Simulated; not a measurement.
# Splitting and covalency of the e_g σ levels at the R point in a non-magnetic cubic KFeBr₃ model cell

## Problem

In a halide perovskite the Fe d orbitals of e_g symmetry point straight at the anions. Their coupling to the anion p orbitals sets the width of the σ* band and is the first parameter needed for a small tight-binding model, for example one meant to follow the bands under strain.

The system is a hypothetical one: KFeBr₃ in the ideal cubic perovskite structure, relaxed within the local density approximation (LDA) and without spin polarisation. The hoppings and on-site levels were obtained by projecting the computed bands onto Fe d and Br p orbitals, taken here as orthonormal. Energies are counted from the Fermi level.

| quantity | symbol | value | unit | origin |
| --- | --- | --- | --- | --- |
| metal-anion distance | $d$ | 2.432 | Å | from the cell |
| on-site level of the e_g orbitals, from the Fermi level | $\varepsilon_d$ | −0.6503 | eV | computed [1] |
| on-site level of the anion p orbital along the bond | $\varepsilon_{p\sigma}$ | −3.982 | eV | computed [1] |
| size of the hopping z² to p_z along z | $∣V_{pd\sigma}∣$ | 1.265 | eV | computed [1] |
| size of the hopping t₂g to p across the bond | $∣V_{pd\pi}∣$ | 0.6200 | eV | computed [1] |
| size of the hopping between bond-directed p orbitals of neighbouring anions | $t_{pp}$ | 0.5180 | eV | computed [1] |
| left out of the model: hopping between bond-directed p orbitals one lattice constant apart along their axis (at R it adds −2 times this) | $t_{pp}'$ | −0.0747 | eV | computed [1] |

[1] Computed: unnamed code, constrained RPA on LDA, plane waves, PAW.

1. Starting from the Slater-Koster matrix elements, find the coupling of the e_g orbitals to the bond-directed p orbitals at Γ and at R.
2. Include hopping between neighbouring anions, and find the bonding and antibonding e_g levels at R and their splitting.
3. Find the d weight of the antibonding state.
4. Derive how the p-d hopping varies with bond length.

## Solution

### Coupling of d to p along the bonds

Put Fe at the origin, with anions at $\pm a/2$ on each axis, where $a=2d$. For an anion on the $+z$ axis, the orbital $z^2$ couples to $p_z$ with $V_{pd\sigma}$. For an anion on the $x$ axis, write

$$3z^2-r^2=-\tfrac12(3x^2-r^2)+\tfrac32(z^2-y^2).$$

The last term has δ symmetry about $x$ and couples to no p orbital there. The first gives a coupling $-V_{pd\sigma}/2$ to $p_x$, and the $y$ axis gives the same for $p_y$.

A p orbital is odd, so the anions at $+a/2$ and $-a/2$ enter with opposite signs. The Bloch sum on the $z$ axis is

$$V_{pd\sigma}\left(e^{ik_za/2}-e^{-ik_za/2}\right)=2iV_{pd\sigma}\sin(k_za/2).$$

At Γ all sines vanish, and the e_g level stays at $\varepsilon_d$. At R, where $k_x=k_y=k_z=\pi/a$, each sine is one. The couplings to $(p_x,p_y,p_z)$ are then $2iV_{pd\sigma}(-\tfrac12,-\tfrac12,1)$, with squared length

$$4V_{pd\sigma}^2\left(\tfrac14+\tfrac14+1\right)=6V_{pd\sigma}^2.$$

Cubic symmetry gives $x^2-y^2$ the same value.

### Hopping between anions

A $p_x$ orbital on the $x$ bond has four neighbouring $p_y$ orbitals, displaced by $(\pm a/2,\pm a/2,0)$. The hopping is $+t_{pp}$ when the two displacements have equal signs and $-t_{pp}$ otherwise. The Bloch sum is

$$2t_{pp}\left[\cos\tfrac{(k_x+k_y)a}{2}-\cos\tfrac{(k_x-k_y)a}{2}\right]=-4t_{pp}\sin\tfrac{k_xa}{2}\sin\tfrac{k_ya}{2},$$

which is $-4t_{pp}$ at R. The three p Bloch states thus form a matrix with $\varepsilon_{p\sigma}$ on the diagonal and $-4t_{pp}$ elsewhere. The combination $(1,1,1)$, of a₁g symmetry, drops by $8t_{pp}$. Combinations whose coefficients add to zero rise by $4t_{pp}$; these include $(-\tfrac12,-\tfrac12,1)$, the one that couples to $z^2$. Its level is

$$\varepsilon_p'=\varepsilon_{p\sigma}+4t_{pp}=-3.982+4\times0.5180=-1.910\ \text{eV}.$$

### Levels at R

One d state and one p combination remain:

$$\begin{vmatrix}\varepsilon_d-E&\sqrt6\,V_{pd\sigma}\\ \sqrt6\,V_{pd\sigma}&\varepsilon_p'-E\end{vmatrix}=0,\qquad E_\pm=\frac{\varepsilon_d+\varepsilon_p'}2\pm\rho,$$

with $\rho=\sqrt{\delta^2+6V_{pd\sigma}^2}$ and $\delta=(\varepsilon_d-\varepsilon_p')/2$. In numbers,

$$\delta=\frac{-0.6503+1.910}{2}=0.6299\ \text{eV},$$

$$\rho=\sqrt{0.6299^2+6\times1.265^2}=3.162\ \text{eV},$$

$$E_+=\frac{-0.6503-1.910}{2}+3.162=1.882\ \text{eV},$$

$$E_-=\frac{-0.6503-1.910}{2}-3.162=-4.442\ \text{eV}.$$

The splitting is $E_+-E_-=2\times3.162=6.324$ eV. The σ* band rises from Γ to R by

$$W_{\sigma^*}=E_+-\varepsilon_d=1.882+0.6503=2.532\ \text{eV}.$$

### Covalency of the antibonding state

The first row of the eigenvalue equation gives $(E_+-\varepsilon_d)c_d=\sqrt6\,V_{pd\sigma}c_p$, and $E_+-\varepsilon_d=\rho-\delta$. Hence

$$\left|\frac{c_p}{c_d}\right|^2=\frac{(\rho-\delta)^2}{\rho^2-\delta^2}=\frac{\rho-\delta}{\rho+\delta},\qquad w_d=\frac12\left(1+\frac{\delta}{\rho}\right).$$

$$w_d=\frac12\left(1+\frac{0.6299}{3.162}\right)=0.600$$

Equal levels would give one half, so this state is strongly covalent, with d only moderately ahead of p.

### Dependence on bond length

In the muffin-tin-orbital picture the tail of an orbital outside its atomic sphere is taken at zero kinetic energy. It then obeys Laplace's equation and falls as $r^{-l-1}$. Expanded about a neighbour at distance $d$, its part of angular momentum $l'$ grows as $r'^{\,l'}$, so by homogeneity its coefficient varies as $d^{-(l+l'+1)}$.

Let each orbital contribute a power $\alpha_l$ of its own radius $r_l$. For the hopping to have the dimension of $\hbar^2/(m\,\text{length}^2)$, $\alpha_l+\alpha_{l'}=l+l'-1$, and the case $l=l'$ gives $\alpha_l=l-\tfrac12$. For p and d,

$$V_{pd}\propto\frac{\hbar^2}{m}\,\frac{r_p^{1/2}r_d^{3/2}}{d^4}.$$

Harrison's form follows if the d radius is fixed while the p states are treated as free-electron-like, with the spacing as their only length. Then $r_p\propto d$ and

$$V_{pd}\propto d^{-7/2},\qquad |V_{pd\sigma}(d')|\approx1.265\ \text{eV}\left(\frac{2.432\ \text{Å}}{d'}\right)^{7/2}.$$

A fixed p radius would give the exponent $-4$. The single bond length used here cannot decide between them. The exponent is the same for σ and π hopping, so their ratio, $|V_{pd\sigma}/V_{pd\pi}|=1.265/0.6200=2.04$, should change little with bond length.

### Comparison with the full bands

The reference is the set of Kohn-Sham levels from which the parameters were projected. The comparison therefore tests the truncation to nearest neighbours, not LDA.

| quantity | by hand | reference | unit | hand value less reference |
| --- | --- | --- | --- | --- |
| antibonding e_g level at R, against the Kohn-Sham level solved directly | 1.882 | 2.459 (a) | eV | −0.577 |
| bonding e_g level at R | −4.442 | −4.392 (a) | eV | −0.050 |
| splitting | 6.324 | 6.851 (a) | eV | −0.53 (−7.7 %) |
| antibonding level at R less the e_g level at Γ | 2.532 | 3.020 (a) | eV | −0.488 (−16.2 %) |

(a) Full calculation, as in [1].

The close bonding level is a cancellation. The two errors add to about −0.63 eV, so the centre of the pair is about 0.31 eV too low, while half the splitting is about 0.26 eV too small. The errors nearly cancel in $E_-$ and add in $E_+$.

The low centre must come from missing diagonal terms. Hopping between p orbitals one lattice constant apart along their axis adds $-2t_{pp}'$, about +0.15 eV, to $\varepsilon_p'$. Direct d-d hopping probably does not help: the full e_g level at Γ lies only 0.089 eV above $\varepsilon_d$, and a nearest-neighbour d-d term changes sign between Γ and R. The remainder comes from further hoppings between bond-directed p orbitals. In the full calculation none of these exceeds about 0.05 eV, so many small terms must add up at R.

The small splitting has another cause. It changes by only about 0.2 eV for each eV of change in $\varepsilon_d-\varepsilon_p'$, so diagonal shifts of a few tenths of an eV cannot supply the missing 0.53 eV. What is missing is p-d hopping to more distant anions, which must raise the total coupling by roughly a tenth. In the full calculation the largest such hopping is about 0.05 eV, and its sign makes it add to the nearest-neighbour coupling at R.

These corrections also bear on the covalency. The missing diagonal shift belongs to the p level, which it brings closer to the d level. With the splitting of the full bands, this lowers $w_d$ to about 0.55, so d and p take nearly equal parts.

The larger limit is physical. Fe²⁺ surrounded by bromide is normally high-spin. Exchange would move the d levels of the two spins apart by an amount comparable with or larger than $\varepsilon_d-\varepsilon_p'$, and could make the majority-spin antibonding state mostly p. Occupied antibonding e_g states would also lengthen the bond and weaken the hopping.

### Use in a strained-cell model

In a tight-binding model of this non-magnetic cell, a bond shortened by 1 % raises $|V_{pd\sigma}|$ by about 3.5 % and, with the on-site levels held fixed, the splitting by about 0.2 eV. An 8 % error in the splitting alters that response by only some 0.02 eV, and the choice between the exponents $-7/2$ and $-4$ by a similar amount. Such an estimate can bear both.

Placing the σ* level at R, which is empty, in an absorption spectrum to 0.1 eV cannot bear the error of nearly 0.6 eV in $E_+$. That use needs the longer-range hoppings and, for a real iron bromide, a spin-polarised calculation.

Wall times in the study that this comes from, which may hold more runs than are used here (LDA, KFeBr3, 5 atoms, cutoff 420 eV), all on 4 threads of Arm Neoverse V2, shared host:

| run | k-mesh | screening k-mesh | wall time |
| --- | --- | --- | --- |
| cell relaxation | 4×4×4 | – | 4.2 s |
| SCF and constrained RPA | 6×6×6 | 4×4×4 | 6.7 min |
